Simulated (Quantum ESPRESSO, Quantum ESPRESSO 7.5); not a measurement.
# 2H-WTe2, 1 layer, rectangular cell, stepped through strain along the second axis

Aim: how the results for 2H-WTe2, 1 layer, rectangular cell change with strain along the second axis.

Program: Quantum ESPRESSO 7.5. Level of theory: plane-wave DFT, PBE, GBRV ultrasoft pseudopotentials. Results are calculated unless marked as measured.

## 1. Set-up

The cell holds 6 atoms: 4 Te and 2 W. Its edges and angles: a = 3.550 Å, b = 6.149 Å, c = 18.984 Å, α = 90.0°, β = 90.0°, γ = 90.0°. It derives from WTe2. Vacuum lies along c.

Set-up: Cell and atoms are first relaxed; each strained cell is then held, the other axis too, and the atoms relax in it. A periodic run with 15 Å of vacuum in the starting cell gives the vacuum levels, and bands follow along a path.

Members -2, -1, 0, 1 and 2 took the same steps and show in the table alone.

## 2. Variable-cell relaxation of the reference

What the set-up leaves free in this member is relaxed.

ref.relax.in

```
&control
  prefix = 'ref.relax'
  outdir = './out'
  pseudo_dir = './pseudo'
  nstep = 80
  forc_conv_thr = 0.0004
  calculation = 'vc-relax'
  etot_conv_thr = 1e-06
/
&system
  ibrav = 0
  nat = 6
  ntyp = 2
  ecutwfc = 50
  ecutrho = 250
  occupations = 'smearing'
  smearing = 'fd'
  degauss = 0.004
/
&electrons
  conv_thr = 1e-09
  mixing_beta = 0.4
  electron_maxstep = 120
  mixing_mode = 'plain'
/
&ions
/
&cell
  cell_dofree = '2Dxy'
  press_conv_thr = 0.3
/
ATOMIC_SPECIES
  Te  127.6000  te_pbe_v1.uspp.F.UPF
  W   183.8400  w_pbe_v1.2.uspp.F.UPF
CELL_PARAMETERS angstrom
  3.55000000000000 0.00000000000000 0.00000000000000
  0.00000000000000 6.14878036686951 0.00000000000000
  0.00000000000000 0.00000000000000 18.98363184376602
ATOMIC_POSITIONS crystal
  Te  0.999999999900 0.333333333300 0.395077193960
  Te  0.500000000000 0.833333333300 0.395077193960
  W   0.000000000000 0.000000000000 0.500000000000
  W   0.500000000000 0.500000000000 0.500000000000
  Te  0.999999999900 0.333333333300 0.604922806040
  Te  0.500000000000 0.833333333300 0.604922806040
K_POINTS automatic
  8 6 1 0 0 0
```

Launch:

```bash
> OMP_NUM_THREADS=1 mpirun -n 4 pw.x -nk 2 -in ref.relax.in > ref.relax.out
```

What it wrote:

```text
Program PWSCF v.7.5 starts
[citation notice left out]

     Parallel version (MPI & OpenMP), running on       4 processor cores
     Number of MPI processes:                 4
     Threads/MPI process:                     1

     MPI processes distributed on     1 nodes
[...]
Current dimensions of program PWSCF are:
     Max number of different atomic species (ntypx) = 10
     Max number of k-points (npk) =  40000
     Max angular momentum in pseudopotentials (lmaxx) =  4
     Found identity + ( -0.5000 -0.5000  0.0000) symmetry
     This is a supercell, fractional translations are disabled
     Message from routine setup:
     using ibrav=0 with symmetry is DISCOURAGED, use correct ibrav instead

     K-points division:     npool     =       2
     R & G space division:  proc/nbgrp/npool/nimage =       2
     Subspace diagonalization in iterative solution of the eigenvalue problem:
     a serial algorithm will be used

     Parallelization info
     --------------------
     sticks:   dense  smooth     PW     G-vecs:    dense   smooth      PW
     Min         773     617    182                93349    66717   10404
     Max         774     618    183                93354    66726   10407
     Sum        1547    1235    365               186703   133443   20811

     Using Slab Decomposition

     bravais-lattice index     =            0
     lattice parameter (alat)  =       6.7085  a.u.
     unit-cell volume          =    2796.3610 (a.u.)^3
     number of atoms/cell      =            6
     number of atomic types    =            2
     number of electrons       =        52.00
     number of Kohn-Sham states=           31
     kinetic-energy cutoff     =      50.0000  Ry
     charge density cutoff     =     250.0000  Ry
     scf convergence threshold =      1.0E-09
     mixing beta               =       0.4000
     number of iterations used =            8  plain     mixing
     energy convergence thresh.=      1.0E-06
     force convergence thresh. =      4.0E-04
     press convergence thresh. =      3.0E-01
     Exchange-correlation= SLA  PW   PBE  PBE
                           (   1   4   3   4   0   0   0)
     nstep                     =           80

     celldm(1)=   6.708528  celldm(2)=   0.000000  celldm(3)=   0.000000
     celldm(4)=   0.000000  celldm(5)=   0.000000  celldm(6)=   0.000000

     crystal axes: (cart. coord. in units of alat)
               a(1) = (   1.000000   0.000000   0.000000 )
               a(2) = (   0.000000   1.732051   0.000000 )
               a(3) = (   0.000000   0.000000   5.347502 )

     reciprocal axes: (cart. coord. in units 2 pi/alat)
               b(1) = (  1.000000  0.000000  0.000000 )
               b(2) = (  0.000000  0.577350  0.000000 )
               b(3) = (  0.000000  0.000000  0.187003 )

     PseudoPot. # 1 for Te read from file:
     ./pseudo/te_pbe_v1.uspp.F.UPF
     Pseudo is Ultrasoft + core correction, Zval =  6.0
     Generated by new atomic code, or converted to UPF format
     Using radial grid of  891 points,  5 beta functions with:
                l(1) =   0
                l(2) =   0
                l(3) =   1
                l(4) =   1
                l(5) =   2
     Q(r) pseudized with  6 coefficients,  rinner =    1.800   1.800   1.800
                                                       1.800   1.800

     PseudoPot. # 2 for W  read from file:
     ./pseudo/w_pbe_v1.2.uspp.F.UPF
     Pseudo is Ultrasoft + core correction, Zval = 14.0
     Generated by new atomic code, or converted to UPF format
     Using radial grid of  923 points,  8 beta functions with:
                l(1) =   0
                l(2) =   0
                l(3) =   0
                l(4) =   1
                l(5) =   1
                l(6) =   2
                l(7) =   2
                l(8) =   3
     Q(r) pseudized with  6 coefficients,  rinner =    1.350   1.350   1.350
                                                       1.350   1.350   1.350
                                                       1.350

     atomic species   valence    mass     pseudopotential
     Te                6.00   127.60000     Te( 1.00)
     W                14.00   183.84000     W ( 1.00)

      4 Sym. Ops. (no inversion) found

   Cartesian axes

     site n.     atom                  positions (alat units)
         1        Te     tau(   1) = (   1.0000000   0.5773503   2.1126761  )
         2        Te     tau(   2) = (   0.5000000   1.4433757   2.1126761  )
         3        W      tau(   3) = (   0.0000000   0.0000000   2.6737510  )
         4        W      tau(   4) = (   0.5000000   0.8660254   2.6737510  )
         5        Te     tau(   5) = (   1.0000000   0.5773503   3.2348259  )
         6        Te     tau(   6) = (   0.5000000   1.4433757   3.2348259  )

     number of k points=    20  Fermi-Dirac smearing, width (Ry)=  0.0040
                       cart. coord. in units 2pi/alat
        k(    1) = (   0.0000000   0.0000000   0.0000000), wk =   0.0416667
        k(    2) = (   0.0000000   0.0962250   0.0000000), wk =   0.0833333
        k(    3) = (   0.0000000   0.1924501   0.0000000), wk =   0.0833333
        k(    4) = (   0.0000000  -0.2886751   0.0000000), wk =   0.0416667
        k(    5) = (   0.1250000   0.0000000   0.0000000), wk =   0.0833333
        k(    6) = (   0.1250000   0.0962250   0.0000000), wk =   0.1666667
        k(    7) = (   0.1250000   0.1924501   0.0000000), wk =   0.1666667
        k(    8) = (   0.1250000  -0.2886751   0.0000000), wk =   0.0833333
        k(    9) = (   0.2500000   0.0000000   0.0000000), wk =   0.0833333
        k(   10) = (   0.2500000   0.0962250   0.0000000), wk =   0.1666667
[...]
k(   20) = (  -0.5000000  -0.2886751   0.0000000), wk =   0.0416667

     Dense  grid:   186703 G-vectors     FFT dimensions: (  36,  60, 192)

     Smooth grid:   133443 G-vectors     FFT dimensions: (  32,  54, 162)

     Estimated max dynamical RAM per process >     413.38 MB

     Estimated total dynamical RAM >       1.57 GB

     Initial potential from superposition of free atoms

     starting charge      51.7985, renormalised to      52.0000

     negative rho (up, down):  1.289E-01 0.000E+00
     Starting wfcs are   42 randomized atomic wfcs

     total cpu time spent up to now is        3.5 secs

     per-process dynamical memory:   127.0 Mb

     Self-consistent Calculation

     iteration #  1     ecut=    50.00 Ry     beta= 0.40
     Davidson diagonalization with overlap
     ethr =  1.00E-02,  avg # of iterations =  2.0

[...]
ethr =  1.00E-06,  avg # of iterations =  8.4

     negative rho (up, down):  1.370E-01 0.000E+00

     total cpu time spent up to now is      208.0 secs

     total energy              =    -424.28042600 Ry
     estimated scf accuracy    <       0.00309620 Ry

[...]
iteration # 11     ecut=    50.00 Ry     beta= 0.40
[...]
negative rho (up, down):  1.370E-01 0.000E+00

[...]
End of self-consistent calculation

[...]
the Fermi energy is     1.4860 ev

!    total energy              =    -424.28164124 Ry
     estimated scf accuracy    <          2.8E-10 Ry
     smearing contrib. (-TS)   =      -0.00000072 Ry
     internal energy E=F+TS    =    -424.28164052 Ry

     The total energy is F=E-TS. E is the sum of the following terms:
     one-electron contribution =   -1538.04980416 Ry
     hartree contribution      =     770.74648389 Ry
     xc contribution           =    -140.11480335 Ry
     ewald contribution        =     483.13648310 Ry

     convergence has been achieved in  11 iterations

     negative rho (up, down):  1.370E-01 0.000E+00

     Forces acting on atoms (cartesian axes, Ry/au):

     atom    1 type  1   force =     0.00000000    0.00000061    0.03786153
     atom    2 type  1   force =     0.00000000   -0.00000033    0.03786096
     atom    3 type  2   force =     0.00000000   -0.00000063    0.00000000
     atom    4 type  2   force =     0.00000000    0.00000006    0.00000000
     atom    5 type  1   force =     0.00000000    0.00000061   -0.03786153
     atom    6 type  1   force =     0.00000000   -0.00000033   -0.03786096

     Total force =     0.075722     Total SCF correction =     0.000023

     Computing stress (Cartesian axis) and pressure

     negative rho (up, down):  1.370E-01 0.000E+00
          total   stress  (Ry/bohr**3)                   (kbar)     P=      -13.11
  -0.00003314   0.00000000   0.00000000           -4.87        0.00        0.00
   0.00000000  -0.00003309   0.00000000            0.00       -4.87        0.00
   0.00000000   0.00000000  -0.00020117            0.00        0.00      -29.59

     Energy error            =      1.6E-02 Ry
     Gradient error          =      3.8E-02 Ry/Bohr
     Cell gradient error     =      4.9E+00 kbar

     number of scf cycles    =   3
     number of bfgs steps    =   2

     enthalpy           old  =    -424.2653060790 Ry
     enthalpy           new  =    -424.2816412375 Ry

     CASE: enthalpy          _new < enthalpy          _old

     new trust radius        =       0.1206440309 bohr
     new conv_thr            =       0.0000000009 Ry

     new unit-cell volume =   2745.60378 a.u.^3 (   406.85650 Ang^3 )
     density =      3.58378 g/cm^3

CELL_PARAMETERS (angstrom)
   3.517637477   0.000000000   0.000000000
   0.000000000   6.092715232   0.000000000
   0.000000000   0.000000000  18.983631844

ATOMIC_POSITIONS (crystal)
Te               0.9999999999        0.3333321994        0.4027203899
Te               0.5000000000        0.8333317215        0.4027203007
W                0.0000000000        0.0000025999        0.5000000000
W                0.5000000000        0.5000028915        0.5000000000
Te               0.9999999999        0.3333321994        0.5972796101
Te               0.5000000000        0.8333317215        0.5972796993

[...]
NEW-OLD atomic charge density approx. for the potential
     New effective cutoffs (rho, wfc):  254.52   50.92

     negative rho (up, down):  1.369E-01 0.000E+00

     total cpu time spent up to now is      279.0 secs

     per-process dynamical memory:   149.2 Mb

[...]
!    total energy              =    -424.29190890 Ry
[...]
Total force =     0.008044     Total SCF correction =     0.000023
[...]
number of bfgs steps    =   3
[...]
new trust radius        =       0.0116447498 bohr
[...]
!    total energy              =    -424.29231069 Ry
[...]
Total force =     0.002977     Total SCF correction =     0.000019
[...]
number of bfgs steps    =   4
[...]
new trust radius        =       0.0128092248 bohr
[...]
!    total energy              =    -424.29265200 Ry
[...]
Total force =     0.001122     Total SCF correction =     0.000007
[...]
number of bfgs steps    =   5
[...]
new trust radius        =       0.0192137917 bohr
[...]
!    total energy              =    -424.29308451 Ry
[...]
Total force =     0.000019     Total SCF correction =     0.000002
[...]
number of bfgs steps    =   6
[...]
new trust radius        =       0.0288205840 bohr
[...]
Self-consistent Calculation

     iteration #  1     ecut=    50.00 Ry     beta= 0.40
     Davidson diagonalization with overlap
     ethr =  1.00E-06,  avg # of iterations =  3.8

     Threshold (ethr) on eigenvalues was too large:
     Diagonalizing with lowered threshold

     Davidson diagonalization with overlap
     ethr =  9.49E-08,  avg # of iterations =  4.2

     negative rho (up, down):  1.370E-01 0.000E+00

     total cpu time spent up to now is      620.7 secs

     total energy              =    -424.29357952 Ry
     estimated scf accuracy    <       0.00002700 Ry

[...]
iteration # 13     ecut=    50.00 Ry     beta= 0.40
[...]
negative rho (up, down):  1.370E-01 0.000E+00

[...]
End of self-consistent calculation

          k = 0.0000 0.0000 0.0000 ( 16637 PWs)   bands (ev):

   -73.1738 -73.1705 -37.4252 -37.3827 -37.3635 -37.3503 -37.3260 -37.3255
   -12.2035 -11.0797 -10.0779  -9.7474  -5.1167  -4.7968  -3.9775  -2.7824
    -1.5790  -1.2348  -1.0372  -0.9196  -0.9192  -0.1431  -0.0194  -0.0193
     0.2827   0.3434   2.6360   2.8858   3.6836   3.9013   3.9014

          k = 0.0000 0.0965 0.0000 ( 16710 PWs)   bands (ev):

   -73.1736 -73.1707 -37.4186 -37.3815 -37.3648 -37.3487 -37.3323 -37.3277
   -12.1027 -11.0128 -10.2995  -9.8724  -4.7863  -4.6797  -3.7253  -2.8787
    -1.5013  -1.3621  -1.1952  -1.0081  -0.8367  -0.2671  -0.1690  -0.0451
     0.2703   0.2785   2.6479   2.6573   3.5466   3.5471   3.9380

          k = 0.0000 0.1929 0.0000 ( 16780 PWs)   bands (ev):

   -73.1730 -73.1713 -37.4005 -37.3780 -37.3684 -37.3507 -37.3443 -37.3322
   -11.8093 -10.8190 -10.8048 -10.1748  -4.3469  -4.0156  -3.1762  -3.0804
    -1.9068  -1.7145  -1.2762  -0.8958  -0.6057  -0.5260  -0.3076  -0.2622
     0.0475   0.1972   2.4199   2.7587   2.7587   3.1361   3.4960

          k = 0.0000-0.2894 0.0000 ( 16806 PWs)   bands (ev):

   -73.1722 -73.1722 -37.3757 -37.3757 -37.3732 -37.3732 -37.3383 -37.3383
   -11.3544 -11.3544 -10.5224 -10.5224  -3.8844  -3.8844  -2.8268  -2.8268
    -2.3126  -2.3126  -0.9316  -0.9316  -0.6384  -0.6384  -0.2796  -0.2796
    -0.0614  -0.0614   2.3761   2.3761   3.0536   3.0536   3.2090

          k = 0.1253 0.0000 0.0000 ( 16697 PWs)   bands (ev):

   -73.1734 -73.1704 -37.4206 -37.3806 -37.3628 -37.3593 -37.3372 -37.3284
   -12.0342 -10.9674  -9.9907  -9.6850  -4.9285  -4.6007  -3.9333  -2.7191
    -1.8956  -1.4401  -1.3675  -1.1480  -1.0117  -0.7871  -0.3135  -0.0308
     0.2696   0.4959   2.5736   3.0282   3.3113   3.3759   3.7131

          k = 0.1253 0.0965 0.0000 ( 16718 PWs)   bands (ev):

   -73.1732 -73.1706 -37.4152 -37.3794 -37.3640 -37.3572 -37.3433 -37.3300
   -11.9359 -10.9024 -10.1988  -9.8039  -4.6333  -4.4886  -3.6894  -2.7973
    -1.8973  -1.6116  -1.5596  -1.1655  -0.8953  -0.7061  -0.4071  -0.1299
     0.2451   0.4205   2.5084   2.8069   3.0194   3.2314   3.5778

[...]
-73.1705 -73.1705 -37.4074 -37.4074 -37.3683 -37.3683 -3
[key lines of the parts left out:]
total energy              =    -424.29359114 Ry
the Fermi energy is     1.4670 ev
```

Elapsed: 18 min, on 4 MPI ranks of Arm Neoverse V1, shared host; peak memory 1.7 GiB.

The steps of the relaxation:

| step | energy less that of the first step (eV) | largest force (eV/Å) | volume (Å³) |
| --- | --- | --- | --- |
| 1 | 0.0000 | 1.8799 | 414.38 |
| 2 | -0.2848 | 1.4759 | 411.81 |
| 3 | -0.5071 | 0.9735 | 409.43 |
| 4 | -0.6468 | 0.1034 | 406.86 |
| 5 | -0.6522 | 0.0383 | 407.70 |
| 6 | -0.6569 | 0.0144 | 408.69 |
| 7 | -0.6628 | 0.0002 | 410.19 |
| 8 | -0.6697 | 0.0088 | 412.43 |
| 9 | -0.6759 | 0.0113 | 415.81 |
| 10 | -0.6773 | 0.0056 | 418.37 |
| 11 | -0.6773 | 0.0021 | 418.43 |
| 12 | -0.6786 | 0.0021 | 418.43 |

| cell as run | before | after | change |
| --- | --- | --- | --- |
| a (Å) | 3.550 | 3.567 | +0.5 % |
| b (Å) | 6.149 | 6.179 | +0.5 % |

The atoms that moved most (Å, along periodic axes as changes of fractional coordinates times the final cell, across vacuum about the mean position):

| atom | dx | dy | dz | length |
| --- | --- | --- | --- | --- |
| Te1 | 0.000 | 0.000 | 0.173 | 0.173 |
| Te5 | 0.000 | 0.000 | -0.173 | 0.173 |
| Te6 | 0.000 | 0.000 | -0.173 | 0.173 |
| Te2 | 0.000 | 0.000 | 0.173 | 0.173 |

Final coordinates:

```xyz
6
Lattice="3.5672 0.0000 0.0000 0.0000 6.1790 0.0000 0.0000 0.0000 18.9836" Properties=species:S:1:pos:R:3
Te    3.5672    2.0596    7.6731
Te    1.7836    5.1491    7.6731
W     0.0000    0.0000    9.4918
W     1.7836    3.0895    9.4918
Te    3.5672    2.0596   11.3106
Te    1.7836    5.1491   11.3106
```

 The last row is no step: it is a fresh SCF in the final cell with a new plane-wave basis, -1 meV from the row before.

This step gave:

```
free energy  : -5772.8174 eV
Fermi energy : 1.303 eV
```

[end of part 1 of 7]

[Logs are printed without paths, hosts, clocks, repeated set-up lines and the standing remarks that a program may print on its own settings, such as how far it seeks lower states.]

[Hosts, paths, dates, database ids (printed as entryN), source tags and the programs' standing remarks are cut or masked in the printed files.]

[Maps of the electrostatic potential energy from the unnamed code leave out the sawtooth potential of an applied field or a dipole correction, so their vacuum need not be flat; planar profiles and work functions include it.]
